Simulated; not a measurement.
# Calculated records

```
! title: Surface bands of V(110), 15 layers
! method: plane-wave DFT, PBE, built-in PAW
! program: unnamed code
! settings of one run: cutoff 420 eV, 16×16×1 k-mesh, Fermi-Dirac occupations, smearing width 0.05 eV, surface V(110), 15 layers
! cost: 3 runs, 35 min in all on 4 threads of Arm Neoverse N1, shared host (the runs of this entry)
! notes: This run has no spin polarisation, although V can carry a moment. The program’s warnings: xc potential rough in thin density. The main runs have no spin polarisation; a magnetic state could lie lower and would change these results. The in-plane lattice is held at a typed value, so part of the relaxation answers the strain against the functional’s own lattice constant. Image-potential states are missing at this level, since the potential falls off too fast in the vacuum.
! work function: 4.70 eV
! surface-weighted level nearest the Fermi level at the zone centre: -0.374 eV
! surface-weighted level nearest the Fermi level at [0.5,0,0]: -0.967 eV
CELL_PARAMETERS angstrom
2.13546 -1.51000 0.00000
2.13546 1.51000 0.00000
0.00000 0.00000 47.89647
ATOMIC_POSITIONS crystal
V 0.00000 0.00000 0.19298
V 0.50000 0.50000 0.23412
V 0.00000 0.00000 0.27827
V 0.50000 0.50000 0.32166
V 0.00000 0.00000 0.36625
V 0.50000 0.50000 0.41083
V 0.00000 0.00000 0.45542
V 0.50000 0.50000 0.50000
V 0.00000 0.00000 0.54458
V 0.50000 0.50000 0.58917
V 0.00000 0.00000 0.63375
V 0.50000 0.50000 0.67834
V 0.00000 0.00000 0.72173
V 0.50000 0.50000 0.76588
V 0.00000 0.00000 0.80702
```

[Logs are printed without paths, hosts, clocks, repeated set-up lines and the standing remarks that a program may print on its own settings, such as how far it seeks lower states.]

[Hosts, paths, dates, database ids (printed as entryN), source tags and the programs' standing remarks are cut or masked in the printed files.]

[Maps of the electrostatic potential energy from the program leave out the sawtooth potential of an applied field or a dipole correction, so their vacuum need not be flat; planar profiles and work functions include it.]
